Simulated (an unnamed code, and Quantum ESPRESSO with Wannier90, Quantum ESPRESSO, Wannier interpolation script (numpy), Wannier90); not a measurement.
**free-standing triangular Cr monolayer, spacing 3.072 A: Hall conductivities by two programs**

Aim: run one cell of free-standing triangular Cr monolayer, spacing 3.072 A through two programs and see how far the Hall conductivities agree.

Main program and level: unnamed code, and Quantum ESPRESSO with Wannier90; PBEsol, plane waves, spinors with spin–orbit coupling; Wannier interpolation.

## Step 1: Starting point

The cell holds 1 atom: 1 Cr. Its edges and angles: a = 3.072 Å, b = 3.072 Å, c = 14.000 Å, α = 90.0°, β = 90.0°, γ = 120.0°. model lattice. Vacuum lies along c.

 

## Step 2: Self-consistent run, the unnamed code

Without spin–orbit coupling the anomalous Hall conductivity of a collinear magnet vanishes, so the run uses two-component states. It also sets the energy scale for the windows of the Wannier step. With the coupling on, the direction of the moments lowers the symmetry and decides which components may be finite. A path through the zone is solved too, as a test for the model.

Starting order: parallel moments, majority spin along (0.00, 0.00, 1.00).

File input.yaml:

```yaml
crystal:
  lattice:
    - [3.072, 0.0, 0.0]
    - [-1.536, 2.66043, 0.0]
    - [0.0, 0.0, 14.0]
  atoms:
    - { symbol: Cr, position: [0.0, 0.0, 0.5], spin: 2.5, spin_axis: [0.0, 0.0, 1.0] }
kpoints:
  mp_grid: { grid: [8, 8, 1] }
  band_path:
    path:
      - [0.0, 0.0, 0.0]
      - [0.5000000028, -3.8e-09, 0.0]
      - [0.3333333352, 0.3333333276, 0.0]
      - [0.0, 0.0, 0.0]
    npoints: 15
scf:
  occupations: { method: fermi_dirac, width: 0.05 }
  n_extra_bands: 14
  max_iter: 120
hamiltonian:
  xc: pbesol
  pseudopotentials: { kind: nc_fr }
magnetization:
  noncollinear: true
  spin_orbit: true
basis:
  ecutwfc: 1020.0
output:
  write_bands: true
  eigenvalues: true
checkpoint:
  write: ck
```

Started as:

```
$ dft run input.yaml --threads 2 --pin off --max-ram 6144MiB --backend cpu --events-out ev --progress --plain --runs-dir out
```

Numbers of over 12 decimals in the logs are rounded to 6 here.

The log of the run:

```text
Warning: basis.ecutwfc = 1020 eV is below the records' recommended 1278.935154 eV, and the density's cutoff is lower with it unless basis.ecutrho_ratio is high enough to keep the records' density cutoff: compare with a run at a higher cutoff
scf.n_extra_bands = 14 over 14 filled bands (N_el = 14.0): the run solves 28 bands
Engine: dft, aarch64-unknown-linux-gnu
Pseudopotentials: kind: nc_fr
[...]
k-point 0: bands = [... 10 lower, -2.8105, -2.6945, -2.6266, -1.8057, -1.7679, -1.3680, -0.0666, 0.5069, ... 10 higher]
  k-point 1: bands = [... 10 lower, -2.7952, -2.7100, -2.4935, -2.3006, -1.8209, -0.6106, 0.0484, 0.6800, ... 10 higher]
  k-point 2: bands = [... 10 lower, -2.9748, -2.7859, -2.4724, -2.0707, -1.9041, 0.2328, 0.4183, 0.6466, ... 10 higher]
  k-point 9: bands = [... 10 lower, -2.7854, -2.4947, -2.0862, -0.3587, 0.0616, 0.7196, 1.3368, 1.4399, ... 10 higher]
[key lines of the parts left out:]
SCF converged after 10 iterations
Magnetization: |M| = 4.8509 μB,  M = (+0.0000, -0.0000, +4.8509) μB
Free energy (F): -2416.005992 eV
Fermi energy:    -1.515953 eV
```

Wall time 35 s (2 threads of Arm Neoverse V2, shared host); peak memory 0.87 GiB.

Read from the output:

- Fermi energy: -1.516 eV
- magnetization: 4.851 μB

The run ends ferromagnetic, in the typed pattern.

The cutoff lies under the one recommended for these potentials, to save time; total energies need not be converged at it.

## Step 3: The Wannier set

Hall sums need up to millions of k-points, far too many to solve directly. Wannier functions carry the Hamiltonian from a coarse mesh to any point. States in the frozen window are kept exactly on the mesh, and the wide outer window gives the s and p orbitals states to project on.

Trial orbitals: Cr 4s, Cr 4p and Cr 3d (18 spinor functions). The windows are counted from the Fermi energy of the run before: outer to 38.0 eV above it, frozen to 3.0 eV.

input.yaml, the sections that differ from step 2:

```yaml
kpoints:
  mp_grid: { grid: [8, 8, 1] }
checkpoint:
  read: ck
  post_process_only: true
output:
  wannier:
    kmesh: [5, 5, 1]
    projections:
      - { species: Cr, l: s, shell: 4 }
      - { species: Cr, l: p, shell: 4 }
      - { species: Cr, l: d, shell: 3 }
    seedname: w
    disentanglement:
      window: [-6.44, 36.48]
      frozen_window: [-6.44, 1.48]
      conv_tol: 1.0e-07
      mix: 0.5
    minimise: true
    conv_tol: 1.0e-05
    max_iter: 1500
    write_tb: true
    ahc: { kmesh: [20, 20, 1], sigma_tolerance_s_per_cm: 50.0 }
# crystal, scf, hamiltonian, magnetization, basis: as in step 2
```

The log of the run:

```text
[...]
Cr: the file doesn't list 4p, so it is added from the neutral free atom
[...]
Crystal: 1 atoms, lattice volume = 114.420 Å³
Basis set: ecut = 1020 eV, 8347 PW (Γ)
Bands: 28, of which v1, the nominal top of the filled ones, is band 14 counted from 1 (13 counted from 0)
Symmetry: 12 space group operations + 12 with time reversal
[...]
k-points: 10 of 64 (time reversal used)
[...]
Wannier search: line search 1 of at most 1500: gauge-dependent spread (as the search counts it) 11.1051470 Å², largest recent change 2.8e0 Å² and fall left 8.2e-2 Å² against conv_tol 1.0e-5 Å², 0 stops escaped
WARN: <dir> by an estimate from the overlaps, the levels of the selected subspace lie 0.025 eV from the frozen bands on average, midway between mesh points. Up to 0.02 eV counts as a good interpolation. More projections, another frozen window or a finer output.wannier.kmesh can bring them closer
[key lines of the parts left out:]
Magnetization: |M| = 4.8509 μB,  M = (+0.0000, +0.0000, +4.8509) μB
Free energy (F): -2416.005992 eV
Fermi energy:    -1.515953 eV
```

Run time: 4.1 min. Hardware: 2 threads; peak memory 2.3 GiB.

Numbers from this step:

- gauge-invariant spread: 15.59 Å²
- total spread: 20.08 Å²
- line searches of the spread: 68
- subspace iterations: 100
- mean miss of frozen states between mesh points: 0.02482 eV

The run warns that some states missed the solver's threshold; the test on the path below shows whether that reached the model.

## Step 4: Berry-phase sums

Now the model is summed over the zone. Several meshes show the convergence; the finer ones use the symmetry of the state to skip equivalent points.

A script picks the subspace from the projections, lowers the spread by a short descent, and takes spin and orbital operators from the orthonormalised projections. Pairs of states closer than 0.02 eV are damped in the spin and orbital sums (the key broadening serves the optics alone). Meshes are rounded to multiples of the Wannier mesh, and the results are averaged over the point group, which imposes its zeros and equalities. The tops of the windows are set anew from the energies on the Wannier mesh. The key l_leaves_out drops the listed p shells from the orbital operator. The cell holds 14.0 Å along the normal, vacuum included. Logs give S/cm of that cell; tables and results give the sheet's conductance, and components with a current or field along the normal have no meaning. The axis is that of the majority spin, which the programs print as a positive magnetization.

File berry.in:

```
seed = w
model = projections
fermi_energy = -1.51595
temperature = 300
threads = 2
electrons = 6
moments = -0.000 0.000 3.753
meshes = 60 60 1  130 130 1  195 195 1
reduce_mesh = true
outer_window = -6.44 36.22
frozen_window = -6.44 1.48
subspace_iterations = 15
spread_steps = 150
start = atomic
l_leaves_out = 2  # p shells of the metals
broadening = 0.2
plane = -0.5 -0.5 -0.0  1 0 0  0 1 0
plane_points = 61
node_window = 0.2
node_mesh = 14
tight_binding_limit = true
bands_file = bands.tsv
path = 0 0 0  0.5 -3.8e-09 0  0.33333334 0.33333333 0  0 0 0
check_window = 1.5
```

Started as:

```
$ python berry.py berry.in
```

The log of the run:

```text
Wannier interpolation of Berry-phase quantities

 bands 152, functions 18, k-points 25 (5 5 1), neighbours 8
 states in the outer window: 121 to 143; frozen: 9 to 12
 subspace: Omega_I = 15.5003 A^2 after 15 iterations; least singular value of the projections 1.00e-01; spread descent 150 steps; share on the trial orbitals 0.9458
 total spread 20.3890 A^2
   n      centre (A)                     spread (A^2)
   1   -0.1143    0.6056    6.9984     1.1329
   2    0.5886   -0.0755    7.1004     1.1023
   3    0.0049   -0.0129    7.9081     1.5867
   4    0.1115   -0.2535    6.0245     1.4514
   5    0.6313    0.1181    6.9797     1.1602
   6   -0.6113    0.0408    7.3110     1.1373
[...]
sums are averaged over 24 operations of the point group (12 with time reversal)
 Fermi level of the model for 6 electrons at 300 K: -1.4613 eV (+55 meV from the typed one)

 bands on the path within 1.5 eV of the Fermi level: miss against the run's own, r.m.s. 46.4 meV, largest 298 meV (496 levels)
 model ready after 5 s

 anomalous Hall conductivity at the Fermi level (S/cm)
   mesh            T = 0: yz          zx          xy    |  T: yz          zx          xy       seconds   points summed
   60   60    1          0.0         0.0      -163.3  |         0.0         0.0      -294.6       0.9      3600
  130  130    1          0.0         0.0      -202.6  |         0.0         0.0      -559.7       0.5      1750
  195  195    1          0.0         0.0      -452.0  |         0.0         0.0      -340.9       0.9      3675
 mesh 60 60 1: spin Hall z:xy x:yz y:zx     134.5       0.8       1.2; orbital     217.4    -107.9      53.6; Nernst   0.000   0.000   1.922
 mesh 130 130 1: spin Hall z:xy x:yz y:zx     215.9       0.8       1.2; orbital     244.4    -107.9      66.3; Nernst   0.000   0.000   2.312
 mesh 195 195 1: spin Hall z:xy x:yz y:zx     154.6       0.8       1.1; orbital     246.9    -107.9      67.6; Nernst   0.000   0.000   0.866
 without the off-diagonal position elements, mesh 130 130 1, at T:         0.0         0.0      -559.2
 largest part removed by the averaging on the shifted mesh 60 60 1 (noise of model and mesh): ahc 0, shc 1, ohc 45

 at the Fermi level, T = 300 K: states below 6.000, density of states 0.891 /eV a cell
 anomalous Nernst conductivity yz zx xy (A/(m K)):     0.000     0.000     0.866
 plasma energies xx yy zz (eV):    2.785    2.785    0.000
 spin moment of the model (muB):    0.000    0.000    4.886
 orbital moment about the atoms (muB):   0.0000   0.0000  -0.0187
 spin Hall conductivity ((hbar/e) S/cm); rows current, columns field
   x         0.0        0.0        0.0
             0.0        0.0        0.8
             0.0       -1.1        0.0
   y         0.0        0.0       -0.8
             0.0        0.0        0.0
             1.1        0.0        0.0
   z         0.0      154.6        0.0
          -154.6        0.0        0.0
             0.0        0.0        0.0
 orbital (atom-centred) Hall conductivity ((hbar/e) S/cm); rows current, columns field
   x         0.0        0.0        0.0
             0.0        0.0     -107.9
             0.0      -67.6        0.0
   y         0.0        0.0      107.9
             0.0        0.0        0.0
            67.6        0.0        0.0
   z         0.0      246.9        0.0
          -246.9        0.0        0.0
             0.0        0.0        0.0
[...]
curvature map on 61 x 61 points: largest |Omega| x y z (A^2)        0.0        0.0     1670.0

 touching points of neighbouring bands within 0.2 eV: 6 found (0 s; the search isn't exhaustive)
    k (fractional)              lower band  E-EF (eV)  Chern number
  -0.4001   0.3835   0.0000        6      -0.058 line or unresolved
   0.4207  -0.3869   0.0000        6       0.048 line or unresolved
  -0.0373   0.4274   0.0000        6       0.088 line or unresolved
   0.4212  -0.0344   0.0000        6       0.050 line or unresolved
   0.0183  -0.4019   0.0000        6      -0.050 line or unresolved
  -0.4043   0.0214   0.0000        6      -0.041 line or unresolved

 done after 8 s
```

It took 8.4 s on 2 threads; peak memory 0.39 GiB.

Counting electrons on the dense mesh moves the Fermi energy by +55 meV from the typed one; the mesh and smearing of the self-consistent run and the miss of the model all enter. All sums of the script use the moved value.

The model follows the run's bands within 1.5 eV of the Fermi energy to 46 meV r.m.s. and 298 meV at worst, inside the 50 and 400 meV that were set as limits.

On the meshes from coarse to fine the Hall conductance at 300 K reads -1.064, -2.023 and -1.232 e²/h. The last step changes it by about 64 %, so the sum is not converged.

On the meshes from coarse to fine the spin Hall component z:xy at 300 K reads 0.486, 0.780 and 0.559 (hbar/e) e²/h. The last step changes it by about 40 %, so the sum is not converged.

T = 300 K, mesh [195, 195, 1]. Table of anomalous Hall conductivity, xy by shift of the Fermi energy, zero at the neutral filling:

| shift of the Fermi energy (eV) | anomalous Hall conductivity, xy (e²/h) |
| --- | --- |
| -1.50 | -0.043 |
| -1.35 | 0.521 |
| -1.20 | 1.17 |
| -1.05 | 0.276 |
| -0.95 | 0.098 |
| -0.80 | 0.031 |
| -0.65 | -0.15 |
| -0.50 | -0.352 |
| -0.35 | -0.567 |
| -0.20 | -0.175 |
| -0.05 | -0.759 |
| 0.00 | -1.23 |
| 0.05 | -1.12 |
| 0.20 | -0.227 |
| 0.35 | -0.102 |
| 0.50 | -0.053 |
| 0.65 | -0.034 |
| 0.80 | -0.035 |
| 0.95 | -0.048 |
| 1.05 | -0.048 |
| 1.20 | -0.008 |
| 1.35 | -0.034 |
| 1.50 | -0.024 |

T = 300 K, mesh [195, 195, 1]. The spin Hall conductivity, z:xy by shift of the Fermi energy, zero at the neutral filling:

shift of the Fermi energy (eV), spin Hall conductivity, z:xy ((hbar/e) e²/h) and a bar from the least value:
```
    -1.50     -0.016 ##############
    -1.35     -0.240 ########
    -1.20     -0.549 
    -1.05     -0.134 ###########
    -0.95     -0.052 #############
    -0.80     -0.012 ###############
    -0.65      0.027 ################
    -0.50      0.080 #################
    -0.35      0.249 ######################
    -0.20      0.085 #################
    -0.05      0.353 ########################
     0.00      0.559 ##############################
     0.05      0.511 #############################
     0.20      0.109 ##################
     0.35      0.046 ################
     0.50      0.019 ###############
     0.65      0.007 ###############
     0.80      0.002 ###############
     0.95     -0.007 ###############
     1.05     -0.009 ###############
     1.20      0.002 ###############
     1.35      0.004 ###############
     1.50      0.001 ###############
```

## Step 5: SCF on spinors, Quantum ESPRESSO

The second program starts from the same cell and the same pattern of moments (typed as fractions of the valence charge, somewhat larger).

Starting order: parallel moments, majority spin along (0.00, 0.00, 1.00).

File scf.in:

```
&control
  calculation = 'scf', prefix = 'w', outdir = './tmp', pseudo_dir = './pseudo'
/
&system
  ibrav = 0, nat = 1, ntyp = 1
  ecutwfc = 80
  occupations = 'smearing', smearing = 'fd', degauss = 0.003675
  nbnd = 29
  noncolin = .true., lspinorb = .true.
  starting_magnetization(1) = 0.268, angle1(1) = 0.0000, angle2(1) = 0.0000
/
&electrons
  conv_thr = 1e-09, mixing_beta = 0.4, mixing_mode = 'plain', electron_maxstep = 100
/
CELL_PARAMETERS angstrom
 3.07200000 0.00000000 0.00000000
 -1.53600000 2.66043000 0.00000000
 0.00000000 0.00000000 14.00000000
ATOMIC_SPECIES
 Cr 1.0 Cr.upf
ATOMIC_POSITIONS crystal
 Cr 0.00000000 0.00000000 0.50000000
K_POINTS automatic
 8 8 1 0 0 0
```

Started as:

```
$ OMP_NUM_THREADS=1 mpirun -n 2 pw.x -nk 2 -in scf.in > scf.out
```

The log of the run:

```text
[excerpt: banner, timings and solver notes left out]
Program PWSCF v.7.5 starts
     bravais-lattice index     =            0
     lattice parameter (alat)  =       5.8052  a.u.
     unit-cell volume          =     772.1429 (a.u.)^3
     number of atoms/cell      =            1
     number of atomic types    =            1
     number of electrons       =        14.00
     number of Kohn-Sham states=           29
[...]
Called by *egterg:
     Called by h_psi:
     General routines
     Parallel routines
=------------------------------------------------------------------------------=
   JOB DONE.
=------------------------------------------------------------------------------=
=------------------------------------------------------------------------------=
   JOB DONE.
=------------------------------------------------------------------------------=
[key lines of the parts left out:]
total magnetization       =    -0.00     0.00     4.85 Bohr mag/cell
!    total energy              =    -177.57579083 Ry
the Fermi energy is    -1.5152 ev
convergence has been achieved in  11 iterations
```

Numbers from this step:

```yaml
fermi_energy: -1.515 eV
magnetization: 0, 0, 4.85 μB
absolute_magnetization: 4.85 μB
```

The run ends ferromagnetic, in the typed pattern.

## Step 6: Non-self-consistent run

This interface needs every point of a uniform mesh, without symmetry, and many empty states for the outer window.

File nscf.in:

```
&control
  calculation = 'nscf', prefix = 'w', outdir = './tmp', pseudo_dir = './pseudo', verbosity = 'low'
/
&system
  ibrav = 0, nat = 1, ntyp = 1
  ecutwfc = 80
  occupations = 'smearing', smearing = 'fd', degauss = 0.003675
  nbnd = 89
  noncolin = .true., lspinorb = .true.
  starting_magnetization(1) = 0.268, angle1(1) = 0.0000, angle2(1) = 0.0000
  nosym = .true., noinv = .true.
/
&electrons
  conv_thr = 1e-09, mixing_beta = 0.4, mixing_mode = 'plain', electron_maxstep = 100, diago_full_acc = .true.
/
CELL_PARAMETERS angstrom
 3.07200000 0.00000000 0.00000000
 -1.53600000 2.66043000 0.00000000
 0.00000000 0.00000000 14.00000000
ATOMIC_SPECIES
 Cr 1.0 Cr.upf
ATOMIC_POSITIONS crystal
 Cr 0.00000000 0.00000000 0.50000000
K_POINTS crystal
25
 0.0000000000 0.0000000000 0.0000000000 0.04000000
 0.0000000000 0.2000000000 0.0000000000 0.04000000
 0.0000000000 0.4000000000 0.0000000000 0.04000000
 ... (the rest of the uniform mesh)
```

Started as:

```
$ OMP_NUM_THREADS=1 mpirun -n 2 pw.x -nk 2 -in nscf.in > nscf.out
```

The log of the run:

```text
[excerpt: banner, timings and solver notes left out]
[banner, memory and clock lines left out]
     bravais-lattice index     =            0
     lattice parameter (alat)  =       5.8052  a.u.
     unit-cell volume          =     772.1429 (a.u.)^3
     number of atoms/cell      =            1
     number of atomic types    =            1
     number of electrons       =        14.00
     number of Kohn-Sham states=           89
     kinetic-energy cutoff     =      80.0000  Ry
     charge density cutoff     =     320.0000  Ry
[...]
17.6567  17.7704  17.7952  17.9767  18.2048  18.2275  18.4814  18.5641
    18.5681  20.3343  20.3401  20.9401  21.5308  21.6797  21.7966  22.2421
    22.2584  22.3328  22.8413  23.1146  23.2491  23.3407  23.3880  23.4732
    23.6412  23.9478  24.4265  24.4639  25.5903  25.8466  26.0072  26.2339
    26.8204
     the Fermi energy is    -1.5088 ev
     (compare with:    -1.5152 eV, computed in scf)
     XML data file, pseudopotentials, collected wavefunctions
```

## Step 7: The interface to Wannier90

Overlaps between neighbouring points give spreads and the position operator; the spin matrices serve the spin current.

File pw2wan.in:

```
&inputpp
  outdir = './tmp', prefix = 'w', seedname = 'w'
  write_mmn = .true., write_amn = .true., write_spn = .true., spn_formatted = .true.
/
```

Started as:

```
$ OMP_NUM_THREADS=1 mpirun -n 2 pw2wannier90.x -in pw2wan.in > pw2wannier90.out
```

The log of the run:

```text
[excerpt: banner, timings and solver notes left out]
[banner, memory and clock lines left out]
     Reading nscf_save data
     ./tmp/w.save/
     IMPORTANT: XC functional enforced from input :
     Exchange-correlation= PBESOL
                           (   1   4  10   8   0   0   0)
     Any further DFT definition will be discarded
     Please, verify this is what you really want
     Reading collected, re-writing distributed wavefunctions
      Spin CASE ( non-collinear )
  Wannier mode is: standalone
  -----------------
  *** Reading nnkp
  -----------------
[...]
0.000000    0.000000    2.278646  1  1  1    1.000000
[... cut ...]
  *** Compute  A projections
  Number of local k points =       25
  AMN calculated
  ---------------
  *** Compute  M
  ---------------
  Number of local k points =       25
  MMN calculated
  ------------------
  *** Compute  Spin
  ------------------
  Number of local k points =       25
  SPIN calculated
  *** Orbital terms are not computed
  *** SHC terms are not computed
  ----------------
  *** Write bands
  ----------------
  *** Plot info is not printed
  *** Parity info is not printed
  ------------
  *** Stop pp
  ------------
     Internal routines:
     Internal routines:
```

(Part 1 of 2 ends here.)

[Logs and program files are shortened in this print: banners, set-up blocks, solver, clock and traceback lines can be left out without a mark of their own.]

[Logs are printed without paths, hosts, clocks, repeated set-up lines and the standing remarks that a program may print on its own settings, such as how far it seeks lower states.]

[Hosts, paths, dates, database ids (printed as entryN), source tags and the programs' standing remarks are cut or masked in the printed files.]

[Where a cell is said to come from a database of computed structures, the database is the Materials Project.]

[Lattice constants of own cells that a recipe calls measured were typed without a cited source.]
